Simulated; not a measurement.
# Bi on Au(111), bridge start, 2x2 cell: photoemission fingerprints, part 3 of 4

What would XPS and UPS show for Bi on Au(111), bridge start, 2x2 cell?

DFT, PBE, plane-wave PAW, scalar-relativistic; PAW set soft_1 (the session's first sound run).

So far, work function, upper face (eV): step 2 (the clean face) 5.26; step 3 (relaxation) 3.98.

**4. Layer-resolved bands, DOS and potential (continued)**

This run's widths, added to any smearing of the DOS itself: Gaussian 0.35 eV, Lorentzian 0.2 eV plus 0.08 an eV of depth. Intensity against binding energy, zero at the Fermi level; values in % of the maximum within 13 eV:

| binding energy (eV) | 21.2 eV | 100 eV | 600 eV | 1486.7 eV | 8047.8 eV |
| --- | --- | --- | --- | --- | --- |
| -1 | 2.03 | 1.89 | 1.92 | 1.91 | 2.01 |
| 0 | 11.6 | 7.09 | 7.84 | 7.50 | 9.46 |
| 1 | 20.6 | 16.2 | 17.6 | 17.3 | 19.6 |
| 2 | 82.5 | 78.3 | 83.3 | 84.7 | 85.6 |
| 3 | 91.6 | 90.7 | 91.4 | 91.6 | 91.7 |
| 4 | 99.8 | 99.7 | 99.8 | 99.8 | 99.8 |
| 5 | 68.3 | 69.1 | 69.1 | 68.8 | 69.0 |
| 6 | 42.3 | 42.5 | 44.0 | 43.4 | 45.9 |
| 7 | 10.5 | 10.5 | 11.6 | 11.1 | 13.3 |
| 8 | 3.61 | 3.73 | 4.22 | 3.96 | 5.17 |
| 9 | 1.96 | 2.11 | 2.26 | 2.12 | 2.69 |
| 10 | 1.64 | 1.64 | 1.86 | 1.63 | 2.33 |
| 11 | 2.42 | 1.83 | 2.74 | 2.07 | 4.02 |
| 12 | - | 1.17 | 1.19 | 1.03 | 1.51 |
| 13 | - | 1.02 | 0.803 | 0.745 | 0.906 |
| 14 | - | 1.02 | 0.690 | 0.657 | 0.739 |
| 15 | - | 1.12 | 0.667 | 0.643 | 0.692 |
| 16 | - | 1.33 | 0.708 | 0.686 | 0.720 |
| 17 | - | 1.69 | 0.824 | 0.801 | 0.825 |
| 18 | - | 2.33 | 1.06 | 1.03 | 1.05 |
| 19 | - | 3.56 | 1.54 | 1.50 | 1.51 |
| 20 | - | 6.24 | 2.60 | 2.53 | 2.54 |
| 21 | - | 13.3 | 5.45 | 5.31 | 5.30 |
| 22 | - | 34.0 | 13.8 | 13.4 | 13.3 |
| 23 | - | 42.0 | 17.0 | 16.5 | 16.5 |
| 24 | - | 17.6 | 7.12 | 6.94 | 6.91 |

Maxima picked by a test of local sharpness, so broad peaks and shoulders can be missing; peaks within 0.45 eV of a curve's cut are left out. Valence peaks, by row:

| photon energy (eV) | binding energy (eV) | height (% of the maximum within 13 eV) | main shell | its share (%) |
| --- | --- | --- | --- | --- |
| 21.2 | 4 | 100 | Au 5d | 96.59 |
| 21.2 | 2.75 | 92.84 | Au 5d | 96.26 |
| 21.2 | 0.35 | 20.42 | Bi 6p | 48.73 |
| 100 | 22.65 | 46.54 | Bi 5d | 99.75 |
| 100 | 4.05 | 100 | Au 5d | 99.41 |
| 100 | 2.8 | 91.29 | Au 5d | 99.46 |
| 100 | 0.4 | 11.28 | Au 5d | 92 |
| 600 | 22.65 | 18.81 | Bi 5d | 99.36 |
| 600 | 4 | 100 | Au 5d | 98.54 |
| 600 | 2.75 | 92.72 | Au 5d | 98.69 |
| 600 | 0.35 | 12.34 | Au 5d | 80.82 |
| 1487 | 22.65 | 18.31 | Bi 5d | 99.37 |
| 1487 | 4 | 100 | Au 5d | 98.96 |
| 1487 | 2.75 | 93.23 | Au 5d | 99.06 |
| 1487 | 0.35 | 11.71 | Au 5d | 84.9 |
| 8048 | 22.65 | 18.24 | Bi 5d | 99.32 |
| 8048 | 10.9 | 4.116 | Bi 6s | 65.89 |
| 8048 | 4 | 100 | Au 5d | 96.83 |
| 8048 | 2.75 | 93.51 | Au 5d | 97.13 |
| 8048 | 0.35 | 15.06 | Au 5d | 64.08 |

From the Fermi level. The planar mean, electrostatic potential by z:

| z (Å) | planar mean, electrostatic potential (eV) |
| --- | --- |
| 0.0 | 4.60 |
| 0.5 | 4.86 |
| 1.0 | 5.11 |
| 1.5 | 5.22 |
| 2.0 | 5.22 |
| 2.5 | 5.22 |
| 3.0 | 5.22 |
| 3.5 | 5.22 |
| 4.0 | 5.21 |
| 4.5 | 5.20 |
| 5.0 | 5.16 |
| 5.5 | 4.99 |
| 6.0 | 4.27 |
| 6.5 | 1.14 |
| 7.0 | -9.75 |
| 7.5 | -15.4 |
| 8.0 | -9.94 |
| 8.5 | 0.0895 |
| 9.0 | -1.47 |
| 9.5 | -12.1 |
| 10.0 | -15.5 |
| 10.5 | -8.01 |
| 11.0 | 0.593 |
| 11.5 | -3.46 |
| 12.0 | -13.7 |
| 12.5 | -14.6 |
| 13.0 | -5.34 |
| 13.5 | 1.08 |
| 14.0 | -4.98 |
| 14.5 | -14.5 |
| 15.0 | -13.9 |
| 15.5 | -3.90 |
| 16.0 | 0.716 |
| 16.5 | -1.39 |
| 17.0 | -1.98 |
| 17.5 | 0.369 |
| 18.0 | 3.01 |
| 18.5 | 3.71 |
| 19.0 | 3.91 |
| 19.5 | 3.96 |
| 20.0 | 3.97 |
| 20.5 | 3.98 |
| 21.0 | 3.98 |
| 21.5 | 3.98 |
| 22.0 | 3.98 |
| 22.5 | 3.98 |
| 23.0 | 3.98 |
| 23.5 | 4.17 |
| 24.0 | 4.42 |

Shapes are the site's partial DOS without matrix elements, which overweights lines from ligand s bands. Table of intensity, Au L-beta5 by emission energy less the core level's binding energy, zero at the Fermi level; read off at these points:

| emission energy less the core level's binding energy (eV) | intensity, Au L-beta5 (% of the unpolarised maximum) |
| --- | --- |
| -24.0 | 2.35 |
| -23.0 | 2.59 |
| -22.0 | 2.88 |
| -21.0 | 3.22 |
| -20.0 | 3.62 |
| -19.0 | 4.11 |
| -18.0 | 4.69 |
| -17.0 | 5.41 |
| -16.0 | 6.31 |
| -15.0 | 7.45 |
| -14.0 | 8.93 |
| -13.0 | 10.9 |
| -12.0 | 13.5 |
| -11.0 | 17.1 |
| -10.0 | 22.3 |
| -9.0 | 29.8 |
| -8.0 | 40.7 |
| -7.0 | 55.6 |
| -6.0 | 73.2 |
| -5.0 | 89.5 |
| -4.0 | 99.0 |
| -3.6 | 100.0 |
| -3.0 | 98.0 |
| -2.0 | 86.1 |
| -1.0 | 67.9 |
| 0.0 | 50.0 |
| 1.0 | 36.1 |

Sums over each group's atoms; left-over states aren't shared out by site. Site centres, by row:

| group | element | shell | occupied states | centre of occupied part (eV) | centre up to the window's top (eV) |
| --- | --- | --- | --- | --- | --- |
| adsorbate | Bi | 6s | 1.93 | -10.03 | -9.74 |
| adsorbate | Bi | 6p | 3.2 | -2.13 | -0.499 |
| adsorbate | Bi | 5d | 9.996 | -22.63 | -22.62 |
| layer 1 | Au | 6s | 4.221 | -4.813 | -1.924 |
| layer 1 | Au | 5d | 38.9 | -3.771 | -3.653 |
| layer 2 | Au | 6s | 4.366 | -4.959 | -2.251 |
| layer 2 | Au | 5d | 38.99 | -3.785 | -3.68 |
| layer 3 | Au | 6s | 4.228 | -5.161 | -2.281 |
| layer 3 | Au | 5d | 39.04 | -3.826 | -3.727 |
| other layers | Au | 6s | 4.537 | -4.042 | -1.663 |
| other layers | Au | 5d | 39.04 | -3.414 | -3.317 |

Window up to 4.5 eV. Shell moments, by row:

| element | shell | occupied states an atom | centre of occupied part (eV) | rms width of occupied part (eV) | centre up to the window's top (eV) | rms width up to the window's top (eV) |
| --- | --- | --- | --- | --- | --- | --- |
| Bi | 6s | 1.93 | -10.03 | 2.202 | -9.74 | 2.894 |
| Bi | 6p | 3.2 | -2.13 | 1.858 | -0.499 | 2.435 |
| Bi | 5d | 9.996 | -22.63 | 0.6816 | -22.62 | 0.7812 |
| Au | 6s | 1.084 | -4.733 | 2.567 | -2.026 | 4.035 |
| Au | 6p* | 0.1567 | -2.898 | 2.008 | 1.731 | 2.69 |
| Au | 5d | 9.748 | -3.699 | 1.386 | -3.594 | 1.566 |

Shapes are the site's partial DOS without matrix elements, which overweights lines from ligand s bands. Emission peaks, by row:

| line | energy (eV) | height (%) |
| --- | --- | --- |
| Au L-beta5 | -3.6 | 100 |

Recipe: projected DOS times atomic cross section and asymmetry factor (linear light, 0° from the polarisation), occupied states only, Fermi edge at 300 K, a Lorentzian width of 0.2 eV growing by 0.08 eV per eV of binding energy, and a resolution of 0.35 eV. Each atom is damped by exp[−depth/(λ cos θ)], θ = 0° from the normal, λ from the universal curve. Curves are cut 10 eV under the photon energy, above any shell that the free atom's threshold puts out of reach, or at the lower edge of the window: 11.2 eV at 21.2 eV, 24.6 eV at 100 eV, 24.6 eV at 600 eV, 24.6 eV at 1486.7 eV and 24.6 eV at 8047.8 eV. A star in tables and legends marks shells that hold the states left over by the projection (1.2 % of the filled ones), a stand-in for orbitals that the files don't project on. Matrix elements of the solid and inelastic losses aren't modelled, nor non-dipole terms, which matter above 3 keV.

How the area divides among the shells (%):

| shell | 21.2 eV | 100 eV | 600 eV | 1486.7 eV | 8047.8 eV |
| --- | --- | --- | --- | --- | --- |
| Bi 6p | 5.0 | 0.2 | 0.5 | 0.4 | 1.0 |
| Bi 5d | 0.0 | 25.3 | 11.7 | 11.4 | 11.0 |
| Au 6s | 0.5 | 0.3 | 2.0 | 1.3 | 4.5 |
| Au 5d | 93.6 | 74.0 | 85.2 | 86.4 | 82.1 |

Cross sections used, in Mb an electron:

| shell | 21.2 eV | 100 eV | 600 eV | 1486.7 eV | 8047.8 eV |
| --- | --- | --- | --- | --- | --- |
| Bi 6p | 1.4 | 0.019 | 0.0013 | 3.6e-4 | 1.7e-5 |
| Bi 5d | - | 0.42 | 0.013 | 0.0041 | 7.5e-5 |
| Au 6s | 0.081 | 0.0087 | 0.0011 | 2.8e-4 | 1.5e-5 |
| Au 5d | 3.0 | 0.18 | 0.0082 | 0.0024 | 3.9e-5 |

Regions along c: top from 13.9 to 20.8 Å, middle from 10.5 to 13.9 Å, bottom from 3.5 to 10.5 Å.

The largest force component on a free atom is 0.009 eV/Å, so the atoms are at rest for these settings too. At the Fermi level the DOS is 6.08 states/eV a cell.

**5. With spin–orbit coupling**

This step: DFT, PBE, plane-wave PAW, with spin-orbit coupling; PAW set soft_1.

Spin–orbit coupling splits and shifts levels of heavy atoms, so the bands are solved again with spinors.

input.yaml reads:

```yaml
crystal:
  lattice:
    - [5.8831284195, 0.0, 0.0]
    - [2.9415642097, 5.094938665, 0.0]
    - [0.0, 0.0, 24.3553313595]
  atoms:
    - { symbol: Bi, position: [0.1670100332, 0.1659905071, 0.6913579831] }
    - { symbol: Au, position: [-0.0048470463, -0.0087569047, 0.6047798782] }
    - { symbol: Au, position: [0.5136161245, -0.0087563789, 0.6047807229] }
    - { symbol: Au, position: [-0.0051248099, 0.5102622089, 0.6045604681] }
    - { symbol: Au, position: [0.5014078229, 0.4971989414, 0.6041393077] }
    - { symbol: Au, position: [0.8342308823, 0.331782864, 0.5043991807] }
    - { symbol: Au, position: [0.3339947417, 0.331782785, 0.5043992166] }
    - { symbol: Au, position: [0.8340412562, 0.8319261589, 0.5054576659] }
    - { symbol: Au, position: [0.3339613322, 0.8320863394, 0.5044421134] }
    - { symbol: Au, position: [0.166666667, 0.166666667, 0.40655481] }
    - { symbol: Au, position: [0.666666667, 0.166666667, 0.40655481] }
    - { symbol: Au, position: [0.166666667, 0.666666667, 0.40655481] }
    - { symbol: Au, position: [0.666666667, 0.666666667, 0.40655481] }
    - { symbol: Au, position: [0.0, 0.0, 0.307940791] }
    - { symbol: Au, position: [0.5, 0.0, 0.307940791] }
    - { symbol: Au, position: [0.0, 0.5, 0.307940791] }
    - { symbol: Au, position: [0.5, 0.5, 0.307940791] }
kpoints:
  mp_grid: { grid: [6, 6, 1] }
  band_path:
    path:
      - [0.6666666666667, 0.3333333333333, 0.0]
      - [0.0, 0.0, 0.0]
      - [0.5, 0.0, 0.0]
      - [0.6666666666667, 0.3333333333333, 0.0]
    npoints: 20
scf:
  occupations: { method: fermi_dirac, width: 0.05 }
  n_extra_bands: 40
hamiltonian:
  xc: pbe
  pseudopotentials: { kind: paw_fr, paw: { folder: soft_1 } }
output:
  forces: true
  write_potential: true
  volumetric_format: []
  fatbands: true
efield:
  axis: 3
  dipole_correction: true
magnetization:
  noncollinear: true
  spin_orbit: true
```

The run is started by

```console
$ dft run input.yaml --threads 8 --pin off --max-ram 40960MiB --backend cuda --events-out ev --progress --plain --runs-dir out
```

Numbers of over 12 decimals in the logs are rounded to 6 here.

Output:

```text
[...]
SCF 1 converged in 10 iterations: F = -223458.585071 eV  dr2 = 2.38e-8
[...]
SCF converged after 10 iterations
[...]
```

It took 28 s on 1 × NVIDIA GB200 with 8 threads of Arm Neoverse V2, shared host; peak memory 16 GiB.

Numbers from this step:

```
free energy               : -223458.5851 eV
energy at zero smearing   : -223458.5549 eV
smearing term TS          : 0.06025 eV
Fermi energy              : 5.423 eV
work function, upper face : 3.954 eV
work function, lower face : 5.229 eV
```

The electronic bands at the labelled points (eV, zero at the Fermi level; # counts the bands kept):

| point | #106 | #107 | #108 | #109 | #110 | #111 | #112 | #113 |
| --- | --- | --- | --- | --- | --- | --- | --- | --- |
| K | -1.07 | -0.94 | -0.94 | -0.13 | 0.04 | 0.25 | 0.46 | 0.76 |
| halfway | -0.64 | -0.51 | -0.33 | -0.24 | -0.22 | 0.49 | 0.64 | 0.81 |
| Γ | 0.03 | 0.31 | 0.31 | 0.49 | 0.49 | 0.52 | 0.52 | 0.91 |
| halfway | -0.35 | -0.13 | -0.12 | 0.03 | 0.03 | 0.23 | 0.24 | 0.55 |
| M | -0.23 | -0.08 | -0.08 | 0.02 | 0.02 | 0.23 | 0.23 | 0.53 |
| halfway | -1.00 | -0.51 | -0.36 | -0.13 | -0.03 | 0.31 | 0.46 | 0.77 |
| K | -1.07 | -0.94 | -0.94 | -0.13 | 0.04 | 0.25 | 0.46 | 0.76 |

Of the projections kept (adsorbate, layer 1, layer 2, layer 3, remaining atoms, not projected), the largest for each band there; the rest of the weight can lie on other orbitals:

| point | #106 | #107 | #108 | #109 | #110 | #111 | #112 | #113 |
| --- | --- | --- | --- | --- | --- | --- | --- | --- |
| K | remaining atoms 0.27 | remaining atoms 0.28 | remaining atoms 0.28 | adsorbate 0.25 | adsorbate 0.33 | adsorbate 0.28 | adsorbate 0.32 | layer 3 0.28 |
| Γ | not projected 0.83 | not projected 0.49 | not projected 0.49 | not projected 0.65 | not projected 0.65 | not projected 0.36 | not projected 0.36 | not projected 0.37 |
| M | layer 1 0.37 | layer 3 0.28 | layer 3 0.28 | layer 3 0.37 | layer 3 0.37 | layer 3 0.27 | layer 3 0.27 | remaining atoms 0.25 |
| K | remaining atoms 0.27 | remaining atoms 0.28 | remaining atoms 0.28 | adsorbate 0.25 | adsorbate 0.33 | adsorbate 0.28 | adsorbate 0.32 | layer 3 0.28 |

The two runs compared:

| quantity | this run | base run | difference |
| --- | --- | --- | --- |
| work function, upper face (eV) | 3.9541 | 3.979 | -0.0249 |
| work function, lower face (eV) | 5.2287 | 5.2185 | 0.0102 |

Of the bands kept, 6 cross the Fermi level on this path (spinor bands, one electron each).

**6. Without the dipole correction**

This step: DFT, PBE, plane-wave PAW, scalar-relativistic; PAW set soft_1.

Leaving out the dipole correction shows the spurious field between unlike faces.

input.yaml: that of step 5 with these lines changed.

```diff
@@ -25,15 +25,8 @@
   mp_grid: { grid: [6, 6, 1] }
-  band_path:
-    path:
-      - [0.6666666666667, 0.3333333333333, 0.0]
-      - [0.0, 0.0, 0.0]
-      - [0.5, 0.0, 0.0]
-      - [0.6666666666667, 0.3333333333333, 0.0]
-    npoints: 20
 scf:
   occupations: { method: fermi_dirac, width: 0.05 }
-  n_extra_bands: 40
+  n_extra_bands: 20
 hamiltonian:
   xc: pbe
-  pseudopotentials: { kind: paw_fr, paw: { folder: soft_1 } }
+  pseudopotentials: { kind: paw, paw: { folder: soft_1 } }
 output:
@@ -42,8 +35,12 @@
   volumetric_format: []
-  fatbands: true
-efield:
-  axis: 3
-  dipole_correction: true
-magnetization:
-  noncollinear: true
-  spin_orbit: true
+  dos:
+    projected:
+      site_lists:
+        adsorbate: [0]
+        layer_1: [1, 2, 3, 4]
+        layer_2: [5, 6, 7, 8]
+        layer_3: [9, 10, 11, 12]
+        other_layers: [13, 14, 15, 16]
+    de: 0.05
+    e_range: [-30, 12]
+    method: { smearing: { sigma: 0.15, scheme: gaussian } }
```

Output:

```text
[...]
SCF 1 converged in 10 iterations: F = -222816.127674 eV  dr2 = 2.31e-8
[...]
SCF converged after 10 iterations
[...]
```

It took 3.8 s on 1 × NVIDIA GB200 with 8 threads; peak memory 1.7 GiB; 7 s of CPU time.

Residual by cycle:

cycle, log10 residual and a bar from the least value:
```
        1        1.2 ##############################
        2        1.2 ##############################
        3       -0.8 #######################
        4       -1.7 ####################
        5       -2.5 ##################
        6       -3.5 ##############
        7       -4.5 ###########
        8       -5.6 #######
        9       -6.7 ###
       10       -7.6
```

The run finished; it serves as a test, and its numbers are not taken as the result.

(Part 3 of 4 ends here.)

[Logs are printed without paths, hosts, clocks, repeated set-up lines and the standing remarks that a program may print on its own settings, such as how far it seeks lower states.]

[Hosts, paths, dates, database ids (printed as entryN), source tags and the programs' standing remarks are cut or masked in the printed files.]

[Maps of the electrostatic potential energy from the program leave out the sawtooth potential of an applied field or a dipole correction, so their vacuum need not be flat; work functions include it.]
